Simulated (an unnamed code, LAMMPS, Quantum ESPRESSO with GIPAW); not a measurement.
# 31P and 7Li NMR of a model of phosphate glass, part 2 of 3

LAMMPS, the unnamed code and Quantum ESPRESSO with GIPAW; PBE.

So far: A classical quench; Relaxation by DFT.

## 3. Electric field gradients

Nuclei with spin above ½ feel the field gradient, which sets the width and offset of their lines. It is a ground-state property, so one SCF run gives it.

This step: DFT, PBE, plane waves, PAW, scalar-relativistic, field gradients; PAW set soft_1, on the relaxed atoms.

The input, input.yaml:

```yaml
crystal:
  lattice:
    - [7.72323426, 0.39253288, -0.52156425]
    - [0.39253288, 7.37956472, -0.00652709]
    - [-0.52156425, -0.00652709, 7.39181098]
  atoms:
    - { symbol: P, position: [0.61776922, 0.72245962, 0.79512893] }
    - { symbol: P, position: [0.25921935, 0.40899878, 0.09416231] }
[... 25 atom lines left out ...]
    - { symbol: O, position: [0.11433308, 0.28470481, 0.17378956] }
    - { symbol: O, position: [0.81828075, 0.31085277, 0.9636148] }
    - { symbol: O, position: [0.83457261, 0.46106572, 0.2772284] }
    - { symbol: O, position: [0.33591721, 0.51200401, 0.26284388] }
    - { symbol: O, position: [0.15214955, 0.53031388, 0.94597122] }
    - { symbol: O, position: [0.41060499, 0.94407958, 0.33874136] }
  symmetry: { detect: false }
kpoints:
  mp_grid: { grid: [2, 2, 2] }
scf:
  occupations: { method: fixed }
hamiltonian:
  xc: pbe
  pseudopotentials: { kind: paw, frozen_core: stored, paw: { folder: soft_1 } }
output:
  forces: true
  stress: true
  efg: { quadrupole_moments_barn: { Li: -0.0401, O: -0.02558 } }
  write_density: true
  write_potential: true
  elf: true
  volumetric_format: npy
```

Command:

```sh
$ dft run input.yaml --threads 4 --pin off --max-ram 14336MiB --backend cpu --events-out ev --progress --plain --runs-dir out
```

The program printed:

```text
[... set-up, SCF cycles and energies left out ...]
--- PAW observables at the nuclei: V_zz in 10²¹ V/m², potentials from the cell's mean, atoms counted from 1 ---
  atom   1  P  V_zz =    +7.843706   η = 0.1637   by run symmetry: not_imposed
            electrostatic potential = -1486.215111 V   contact ρ = none
  atom   2  P  V_zz =    +7.741140   η = 0.1868   by run symmetry: not_imposed
            electrostatic potential = -1486.175996 V   contact ρ = none
  atom   3  P  V_zz =    -6.304070   η = 0.9079   by run symmetry: not_imposed
            electrostatic potential = -1485.510194 V   contact ρ = none
  atom   4  P  V_zz =    -8.388814   η = 0.5464   by run symmetry: not_imposed
            electrostatic potential = -1485.691068 V   contact ρ = none
  atom   5  P  V_zz =    -6.808881   η = 0.7193   by run symmetry: not_imposed
            electrostatic potential = -1485.362118 V   contact ρ = none
  atom   6  P  V_zz =    -7.234355   η = 0.6886   by run symmetry: not_imposed
            electrostatic potential = -1485.487287 V   contact ρ = none
  atom   7  Li V_zz =    +0.389915   η = 0.3801   by run symmetry: not_imposed   C_q = -0.3781 MHz
            electrostatic potential = -166.339008 V   contact ρ = none
  atom   8  Li V_zz =    +0.158022   η = 0.9087   by run symmetry: not_imposed   C_q = -0.1532 MHz
            electrostatic potential = -166.574379 V   contact ρ = none
  atom   9  Li V_zz =    +0.328966   η = 0.5084   by run symmetry: not_imposed   C_q = -0.3190 MHz
            electrostatic potential = -166.558506 V   contact ρ = none
  atom  10  Li V_zz =    +0.229544   η = 0.8365   by run symmetry: not_imposed   C_q = -0.2226 MHz
            electrostatic potential = -165.779078 V   contact ρ = none
  atom  11  Li V_zz =    +0.263904   η = 0.5001   by run symmetry: not_imposed   C_q = -0.2559 MHz
            electrostatic potential = -166.139181 V   contact ρ = none
  atom  12  Li V_zz =    +0.337867   η = 0.3625   by run symmetry: not_imposed   C_q = -0.3276 MHz
            electrostatic potential = -165.743016 V   contact ρ = none
  atom  13  Li V_zz =    -0.076824   η = 0.6137   by run symmetry: not_imposed   C_q = +0.0745 MHz
            electrostatic potential = -166.725893 V   contact ρ = none
  atom  14  Li V_zz =    +0.291873   η = 0.7032   by run symmetry: not_imposed   C_q = -0.2830 MHz
            electrostatic potential = -166.025278 V   contact ρ = none
  atom  15  O  V_zz =    +8.434994   η = 0.1210   by run symmetry: not_imposed   C_q = -5.2172 MHz
            electrostatic potential = -618.460197 V   contact ρ = none
  atom  16  O  V_zz =    +9.586706   η = 0.4107   by run symmetry: not_imposed   C_q = -5.9296 MHz
            electrostatic potential = -618.198452 V   contact ρ = none
  atom  17  O  V_zz =   +14.304839   η = 0.2371   by run symmetry: not_imposed   C_q = -8.8479 MHz
            electrostatic potential = -616.108211 V   contact ρ = none
  atom  18  O  V_zz =    +9.537226   η = 0.2755   by run symmetry: not_imposed   C_q = -5.8990 MHz
            electrostatic potential = -617.826923 V   contact ρ = none
  atom  19  O  V_zz =    +9.553976   η = 0.4032   by run symmetry: not_imposed   C_q = -5.9093 MHz
            electrostatic potential = -618.188039 V   contact ρ = none
  atom  20  O  V_zz =    +9.396108   η = 0.1300   by run symmetry: not_imposed   C_q = -5.8117 MHz
            electrostatic potential = -618.564281 V   contact ρ = none
  atom  21  O  V_zz =    +8.859576   η = 0.2178   by run symmetry: not_imposed   C_q = -5.4798 MHz
            electrostatic potential = -617.914426 V   contact ρ = none
  atom  22  O  V_zz =   +16.024115   η = 0.0794   by run symmetry: not_imposed   C_q = -9.9113 MHz
            electrostatic potential = -616.557354 V   contact ρ = none
  atom  23  O  V_zz =    +9.064111   η = 0.2312   by run symmetry: not_imposed   C_q = -5.6063 MHz
            electrostatic potential = -617.968929 V   contact ρ = none
  atom  24  O  V_zz =   +13.357877   η = 0.5496   by run symmetry: not_imposed   C_q = -8.2621 MHz
            electrostatic potential = -616.309017 V   contact ρ = none
  atom  25  O  V_zz =   +14.125378   η = 0.4590   by run symmetry: not_imposed   C_q = -8.7369 MHz
            electrostatic potential = -616.179990 V   contact ρ = none
  atom  26  O  V_zz =    +9.745273   η = 0.1029   by run symmetry: not_imposed   C_q = -6.0277 MHz
            electrostatic potential = -617.852192 V   contact ρ = none
  atom  27  O  V_zz =    +9.437415   η = 0.3316   by run symmetry: not_imposed   C_q = -5.8372 MHz
            electrostatic potential = -618.402441 V   contact ρ = none
  atom  28  O  V_zz =   +14.151370   η = 0.4466   by run symmetry: not_imposed   C_q = -8.7529 MHz
            electrostatic potential = -616.507430 V   contact ρ = none
  atom  29  O  V_zz =    +8.803876   η = 0.3143   by run symmetry: not_imposed   C_q = -5.4454 MHz
            electrostatic potential = -617.875912 V   contact ρ = none
  atom  30  O  V_zz =    +8.729898   η = 0.1517   by run symmetry: not_imposed   C_q = -5.3996 MHz
            electrostatic potential = -618.003277 V   contact ρ = none
  atom  31  O  V_zz =    +9.643389   η = 0.1973   by run symmetry: not_imposed   C_q = -5.9646 MHz
            electrostatic potential = -618.051095 V   contact ρ = none
  atom  32  O  V_zz =    +9.114592   η = 0.1959   by run symmetry: not_imposed   C_q = -5.6376 MHz
            electrostatic potential = -618.416784 V   contact ρ = none
  atom  33  O  V_zz =    +9.751284   η = 0.1339   by run symmetry: not_imposed   C_q = -6.0314 MHz
            electrostatic potential = -617.892409 V   contact ρ = none
--- Band table (eV; the first three rows and the last of 8) ---
[...]
```

Wall time 14 s (4 threads of Arm Neoverse V1, shared host); peak memory 1.3 GiB.

The largest coupling is 9.9 MHz, on O22 (bridging P-O-P).

Valence density in the ac plane at fractional y = 0.291, with atoms of P and Li and O within 0.2 Å of it. It is the smooth field of the valence electrons, not physical close to the nuclei.

Values in e/Å³, 11 rows by 16 columns, each cell a mean:
```
0.0 0.0 0.0 0.1 0.3 1.1 1.8 0.7 0.3 0.4 0.1 0.6 3.4 5.5 1.7 0.2
0.0 0.0 0.0 0.0 0.0 0.1 0.1 0.1 0.3 0.7 0.1 0.2 0.6 0.7 0.3 0.1
0.5 0.2 0.1 0.0 0.0 0.0 0.0 0.0 0.0 0.0 0.0 0.0 0.0 0.1 0.1 0.4
2.7 0.7 0.1 0.1 0.1 0.1 0.0 0.0 0.1 0.1 0.1 0.0 0.0 0.1 0.6 2.6
1.4 0.4 0.1 0.1 0.2 0.2 0.1 0.1 0.4 0.6 0.3 0.1 0.2 0.2 0.6 1.7
0.1 0.1 0.0 0.1 0.1 0.1 0.1 0.2 0.8 1.1 0.5 0.5 4.9 2.7 0.1 0.2
0.0 0.0 0.0 0.0 0.0 0.0 0.0 0.1 0.2 0.3 0.1 0.2 1.2 0.5 0.1 0.1
0.2 0.4 0.4 0.2 0.1 0.0 0.0 0.0 0.0 0.0 0.0 0.0 0.1 0.3 0.3 0.2
1.2 3.8 4.4 1.1 0.2 0.1 0.1 0.1 0.0 0.0 0.0 0.0 0.2 0.5 0.5 0.5
1.4 3.7 3.4 1.0 0.5 0.9 1.4 0.8 0.2 0.0 0.0 0.1 0.3 0.7 0.5 0.6
0.3 0.4 0.3 0.3 0.7 2.9 5.9 2.6 0.4 0.1 0.1 0.3 1.5 3.1 1.7 0.5
```
Columns run along a (7.8 Å), rows up along c (7.4 Å). Atoms in or near the plane, at fractional coordinates: P at (0.91, 0.16), Li at (0.79, 0.47), O at (0.39, 0.03), O at (0.11, 0.17), O at (0.82, 0.96).

ELF in the ac plane at fractional y = 0.291, with atoms of P and Li and O within 0.2 Å of it. It is the smooth field of the valence electrons, not physical close to the nuclei.

Ten even steps from '_' (0.00) to '@' (0.97), each cell a mean:
```
________..--**%%%%%%%%--____..**%%##==####--
__________..==##%%##==..::::__++%%%%%%%%##--
____________::==++==....**==__--##%%%%##==__
....____________..______::..__..==++==::____
**++--____________________________..____::==
%%##++::____....______________________--##%%
%%%%**::__..====::______......______::**%%%%
%%%%++..__--****::__..--++++==..____--##%%%%
%%##==__..++##**..__::**####**--____..++%%%%
##++..__..++**==____==##%%%%##::..==....**##
--..____..----..__..++%%%%%%**..==@@**__..--
__________________..++##%%##==__++%%==______
____________________::++**++::____..________
__..::--::____________..::::__________....__
..==####**::________________________..::::::
==##%%%%##--______________________..::--::::
####++**##==....::::....__________::::..__::
%%##==**##==--==++**++==..______..::::____--
########**--++####%%%%**--______::==++--::--
--++**++----**##****%%##==____--++##%%%%**--
....::....==####++**%%##::__..++####**####--
```
Columns run along a (7.8 Å), rows up along c (7.4 Å). Atoms in or near the plane, at fractional coordinates: P at (0.91, 0.16), Li at (0.79, 0.47), O at (0.39, 0.03), O at (0.11, 0.17), O at (0.82, 0.96).

## 4. Ground state in pw.x

gipaw.x reads the ground state of pw.x, so the SCF is repeated there with files that carry the core reconstruction and a tight threshold.

A patched development version of Quantum ESPRESSO. The PAW files were made with ld1.x from the pslibrary 1.0.0 recipes, with GIPAW reconstruction switched on.

The input, scf.in:

```
&control
  calculation = 'scf'
  prefix = 'x'
  outdir = './tmp/'
  pseudo_dir = './'
/
&system
  ibrav = 0
  nat = 33
  ntyp = 3
  ecutwfc = 50
  ecutrho = 330
  nbnd = 84
  nosym = .true.
/
&electrons
  conv_thr = 1.0d-09
  mixing_beta = 0.7
  electron_maxstep = 100
/
ATOMIC_SPECIES
  P 30.974 P.pbe-n-kjpaw_psl.1.0.0-gipaw.UPF
  Li 6.940 Li.pbe-sl-kjpaw_psl.1.0.0-gipaw.UPF
  O 15.999 O.pbe-n-kjpaw_psl.1.0.0-gipaw.UPF
CELL_PARAMETERS angstrom
  7.72323426 0.39253288 -0.52156425
  0.39253288 7.37956472 -0.00652709
  -0.52156425 -0.00652709 7.39181098
ATOMIC_POSITIONS crystal
  P 0.61776922 0.72245962 0.79512893
  P 0.25921935 0.40899878 0.09416231
  P 0.90583537 0.31245869 0.15813839
  P 0.93396302 0.92288179 0.31518477
  P 0.46908689 0.04169276 0.51163427
  P 0.12527787 0.07690435 0.65629860
  Li 0.26627735 0.75852237 0.28631870
  Li -0.05367643 0.45126070 0.80263791
  Li 0.67647679 0.67554160 0.20522464
  Li 0.39263216 -0.00047699 0.02872395
  Li 0.78542040 0.29072774 0.47126037
  Li 0.56511999 0.35308650 0.88293719
  Li 0.03283777 0.77927171 0.91813635
  Li 0.42833248 0.43176136 0.50216530
  O 0.77984080 0.83934496 0.36127174
  O 0.39470915 0.26875387 0.02645203
  O 0.86717864 0.13366639 0.26724442
  O -0.00979998 0.23966239 0.64198282
  O 0.52759362 0.56308071 0.70312840
  O 0.81546951 0.69545939 0.79823868
  O 0.04032177 0.84365171 0.17328446
  O 0.54991199 0.91040223 0.67398195
  O 0.17362441 -0.02772192 0.83226512
  O 0.29713783 0.14855530 0.59020109
  O 0.07382704 0.92955406 0.50013432
  O 0.57645732 0.20067878 0.50625837
  O 0.55734446 0.77334638 0.97930567
  O 0.11433308 0.28470481 0.17378956
  O 0.81828075 0.31085277 0.96361480
  O 0.83457261 0.46106572 0.27722840
  O 0.33591721 0.51200401 0.26284388
  O 0.15214955 0.53031388 0.94597122
  O 0.41060499 0.94407958 0.33874136
K_POINTS automatic
  2 2 2 1 1 1
```

Command:

```sh
$ mpirun -np 4 pw.x -nk 2 -in scf.in > scf.out
```

The program printed:

```text
bravais-lattice index     =            0
     lattice parameter (alat)  =      14.6468  a.u.
     unit-cell volume          =    2821.7864 (a.u.)^3
     number of atoms/cell      =           33
     number of atomic types    =            3
     number of electrons       =       168.00
     number of Kohn-Sham states=           84
     kinetic-energy cutoff     =      50.0000  Ry
     charge density cutoff     =     330.0000  Ry
     scf convergence threshold =      1.0E-09
     mixing beta               =       0.7000
     number of iterations used =            8  plain     mixing
     Exchange-correlation= SLA-PW-PBX-PBC
                           (   1   4   3   4   0   0   0)
[...]
P                 5.00    30.97400     P ( 1.00)
     Li                3.00     6.94000     Li( 1.00)
     O                 6.00    15.99900     O ( 1.00)

     No symmetry found
[...]
number of k points=     4
[...]
Dense  grid:   285691 G-vectors     FFT dimensions: (  90,  81,  81)

     Smooth grid:   134779 G-vectors     FFT dimensions: (  72,  64,  64)

     Check: negative core charge=   -0.000004

     Initial potential from superposition of free atoms

     starting charge     167.9621, renormalised to     168.0000
     Starting wfcs are  140 randomized atomic wfcs

     Self-consistent Calculation

     iteration #  1     ecut=    50.00 Ry     beta= 0.70
     Davidson diagonalization with overlap
     ethr =  1.00E-02,  avg # of iterations =  2.0

     total energy              =   -1240.58700839 Ry
     estimated scf accuracy    <      10.44425900 Ry

     iteration #  2     ecut=    50.00 Ry     beta= 0.70
     Davidson diagonalization with overlap
     ethr =  6.22E-03,  avg # of iterations =  8.0

     total energy              =   -1246.24990195 Ry
     estimated scf accuracy    <       8.97958992 Ry

     iteration #  3     ecut=    50.00 Ry     beta= 0.70
     Davidson diagonalization with overlap
     ethr =  5.34E-03,  avg # of iterations =  2.0

     total energy              =   -1245.92444459 Ry
     estimated scf accuracy    <       2.31847484 Ry

     iteration #  4     ecut=    50.00 Ry     beta= 0.70
     Davidson diagonalization with overlap
     ethr =  1.38E-03,  avg # of iterations =  5.8

     total energy              =   -1247.79364681 Ry
     estimated scf accuracy    <       0.66950840 Ry

     iteration #  5     ecut=    50.00 Ry     beta= 0.70
     Davidson diagonalization with overlap
     ethr =  3.99E-04,  avg # of iterations =  2.0

     total energy              =   -1247.68664980 Ry
     estimated scf accuracy    <       0.26048254 Ry

     iteration #  6     ecut=    50.00 Ry     beta= 0.70
     Davidson diagonalization with overlap
     ethr =  1.55E-04,  avg # of iterations = 10.8

     total energy              =   -1247.91714499 Ry
     estimated scf accuracy    <       3.31502169 Ry

[...]
total energy              =   -1247.89126497 Ry
[...]
iteration # 31     ecut=    50.00 Ry     beta= 0.70
     Davidson diagonalization with overlap
     ethr =  8.50E-11,  avg # of iterations =  7.0

     total energy              =   -1247.89126500 Ry
     estimated scf accuracy    <       0.00000019 Ry

     iteration # 32     ecut=    50.00 Ry     beta= 0.70
     Davidson diagonalization with overlap
     ethr =  8.50E-11,  avg # of iterations =  2.0

     total energy              =   -1247.89126499 Ry
     estimated scf accuracy    <       0.00000007 Ry

     iteration # 33     ecut=    50.00 Ry     beta= 0.70
     Davidson diagonalization with overlap
     ethr =  4.19E-11,  avg # of iterations =  6.0

     End of self-consistent calculation
     [one-electron energies left out]

!    total energy              =   -1247.89126502 Ry
     total all-electron energy =     -7087.962851 Ry
     estimated scf accuracy    <          9.4E-10 Ry

     The total energy is the sum of the following terms:
     one-electron contribution =    -497.77327187 Ry
     hartree contribution      =     319.91488732 Ry
     xc contribution           =    -200.37574008 Ry
     ewald contribution        =    -436.49213145 Ry
     one-center paw contrib.   =    -433.16500894 Ry

     convergence has been achieved in  33 iterations
[...]
JOB DONE.
```

Hardware: 4 MPI ranks.

(Continued in part 3 of 3.)

[Banner, clock, file and message-heading lines were taken out of the pw.x and gipaw.x logs.]

[Logs are printed without paths, hosts, clocks, repeated set-up lines and the standing remarks that a program may print on its own settings, such as how far it seeks lower states.]

[Hosts, paths, dates, database ids (printed as entryN), source tags and the programs' standing remarks are cut or masked in the printed files.]

[Where a shifted k mesh is named, it is that of the shielding runs; field gradients and relaxations by the unnamed code can have run on the unshifted mesh.]

[This study's Quantum ESPRESSO runs used a patched development version (8.0dev).]
